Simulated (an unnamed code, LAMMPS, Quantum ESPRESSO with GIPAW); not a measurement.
# Si6Al6O21: predicting 17O and 29Si parameters site by site

The model is an aluminosilicate glass of 33 atoms, Si6Al6O21, relaxed by DFT.

```
Si Al O
1.0
     7.85154    0.12633   -0.46384
     0.12633    7.51046    0.09005
    -0.46384    0.09005    7.60527
Si Al O
6 6 21
Cartesian
  7.6306 4.0438 0.9468
  5.3115 3.6891 2.9798
  4.0250 6.1839 3.9009
  7.0637 7.1727 1.4745
  2.2070 5.3878 6.2115
  4.8341 1.2247 4.9246
  2.5525 2.2727 2.2152
  2.1692 2.2382 5.5853
  0.0032 7.4568 5.1376
  7.3187 1.7257 6.7611
  3.8846 0.1348 0.1735
  2.7525 4.9190 1.5760
  2.8022 1.2066 0.9239
  6.8644 3.3679 7.1616
  5.5026 7.2755 1.0157
  2.7953 6.0085 2.8907
  3.0765 5.9426 0.1347
  4.4388 0.1993 3.7521
  3.9490 3.5703 2.0082
  0.7065 1.3185 5.9511
  5.1729 2.6708 4.2499
  5.2968 5.2080 3.5525
  6.6862 3.4190 2.1565
  3.6802 1.2409 6.1461
  7.5431 5.6531 0.9712
  1.4347 3.6806 1.7031
  2.3460 2.1123 3.8910
  2.1600 3.7909 6.3789
  0.8466 6.0469 5.6922
  7.3343 7.4266 3.0542
  3.5563 5.8793 5.4272
  6.2444 0.7046 5.6067
  7.8648 0.7159 0.5893
```

Atoms are numbered through the whole cell, in this order.

```csv
atom,surroundings,further,mean bond (Å),bridge angle (°)
Si1,Q4,"next 3 Al, 2 Si (an anion bridges three)",1.646,142
Si2,Q4,"next 2 Al, 3 Si (an anion bridges three)",1.640,142
Si3,Q4,"next 1 Al, 3 Si",1.622,131
Si4,Q4,"next 3 Al, 1 Si",1.634,158
Si5,Q4,"next 4 Al, 1 Si (an anion bridges three)",1.637,145
Si6,Q4,"next 4 Al, 2 Si (an anion bridges three)",1.642,142
O13,bridging Al-O-Al,-,1.696,146
O14,bridging Al-O-Si,-,1.683,126
O15,bridging Al-O-Si,-,1.671,166
O16,bridging Al-O-Si,-,1.655,125
O17,O on 3 (AlAlSi),-,1.817,-
O18,bridging Si-O-Si,-,1.613,131
O19,O on 3 (AlAlSi),-,1.816,-
O20,O on 3 (AlAlAl),-,1.802,-
O21,bridging Si-O-Si,-,1.633,153
O22,bridging Si-O-Si,-,1.632,130
O23,bridging Si-O-Si,-,1.641,142
O24,O on 3 (AlAlSi),-,1.839,-
O25,bridging Si-O-Si,-,1.641,158
O26,O on 3 (AlAlSi),-,1.793,-
O27,bridging Al-O-Al,-,1.702,170
O28,bridging Al-O-Si,-,1.675,147
O29,bridging Al-O-Si,-,1.666,149
O30,bridging Al-O-Si,-,1.665,171
O31,bridging Si-O-Si,-,1.631,138
O32,O on 3 (AlAlSi),-,1.813,-
O33,bridging Al-O-Si,-,1.659,138
```

**Question.** What NMR parameters does DFT with PBE give for these sites (GIPAW shieldings, PAW field gradients)?

To turn shieldings into shifts, lines fitted to measured solids are used. 17O: δ = (263.5 − σ) / 1.182, zero at liquid water, fitted to 7 measured sites in Al2O3, Li2SO4·H2O, MgO, Na2Si2O5 and SiO2, with a scatter of 5.0 ppm (standard error over the points kept); 29Si: δ = (307.6 − σ) / 1.246, zero at TMS, fitted to 11 measured sites in Al2Si2O5(OH)4, Al2SiO5, BaSiO3, Li2Si2O5, LiAlSi2O6, Mg3Si4O10(OH)2, Na2Si2O5, SiO2 and SrLi2SiO4 and others, with a scatter of 1.4 ppm (standard error over the points kept). Those crystals were relaxed in atoms and cell by the unnamed code on the PAW set used for this model (soft_1). The σ that goes into the lines is σ_iso plus the shape term of a spherical sample, 7.5 ppm here. The silicon line rests on four-coordinate oxides alone.

σ_iso holds no macroscopic shape term. C_Q is for 17O.

```csv
atom,σ_iso (ppm),span (ppm),δ_iso (ppm),C_Q (MHz),η_Q
Si1,422.9,90.0,-98.5,-,-
Si2,426.7,43.9,-101.6,-,-
Si3,416.1,43.7,-93.1,-,-
Si4,429.9,54.7,-104.1,-,-
Si5,415.8,97.0,-92.9,-,-
Si6,417.9,24.5,-94.5,-,-
O13,224.9,51.9,26.4,-3.47,0.62
O14,214.0,59.5,35.6,-4.85,0.37
O15,218.8,84.1,31.5,-5.43,0.14
O16,207.2,41.7,41.3,-3.71,0.49
O17,203.3,71.1,44.6,5.14,0.15
O18,186.3,48.6,59.0,-5.34,0.52
O19,194.5,46.4,52.0,4.37,0.98
O20,212.6,66.7,36.8,3.26,0.22
O21,199.4,83.3,47.9,-6.80,0.12
O22,188.1,44.5,57.5,-5.34,0.38
O23,205.6,83.1,42.6,-6.52,0.27
O24,198.7,58.6,48.5,4.80,0.78
O25,202.6,100.3,45.2,-6.49,0.11
O26,196.7,77.1,50.2,4.82,0.72
O27,217.1,57.6,32.9,-3.57,0.14
O28,223.2,83.7,27.8,-4.81,0.42
O29,220.6,72.5,29.9,-5.04,0.20
O30,229.2,83.1,22.7,-5.85,0.04
O31,188.8,78.3,56.9,-5.28,0.32
O32,193.8,65.7,52.7,4.18,0.70
O33,204.3,62.0,43.8,-4.43,0.22
```

Al-O-Si bridges have a mean P_Q of 4.9 MHz and Si-O-Si bridges 6.1 MHz, the drop that parts them in ¹⁷O MQMAS. Over the 7 sites of class bridging Al-O-Si, δ_iso falls with the mean bridging angle, by 0.32 ppm for each degree (correlation -0.76; few points, so a rough guide). The shares of structural units belong to this one small cell, cooled at 100 K/ps, and are not those of a real glass. In tests on four oxide crystals this set-up gave field gradients 4 to 9 % above those of a second PAW code at oxygen, and 6 % below at Al in corundum. The k mesh (2×2×2, shifted) is coarse and was not converged for this cell.

Measured cost of this study's runs, whether or not they are used above (PBE, Al2Si2O7, 33 atoms, k-mesh 2×2×2), on shared hosts:

| program | run | cutoff | hardware | wall time |
| --- | --- | --- | --- | --- |
| unnamed code | SCF and fields at the nuclei | 420 eV | 8 threads of Arm Neoverse V1 | 9 s |

Each time is that of one step. Some steps read the files of earlier runs, which need not all be listed here.

[Logs are printed without paths, hosts, clocks, repeated set-up lines and the standing remarks that a program may print on its own settings, such as how far it seeks lower states.]

[Hosts, paths, dates, database ids (printed as entryN), source tags and the programs' standing remarks are cut or masked in the printed files.]

[Where a shifted k mesh is named, it is that of the shielding runs; field gradients and relaxations by the unnamed code can have run on the unshifted mesh.]

[This study's Quantum ESPRESSO runs used a patched development version (8.0dev).]
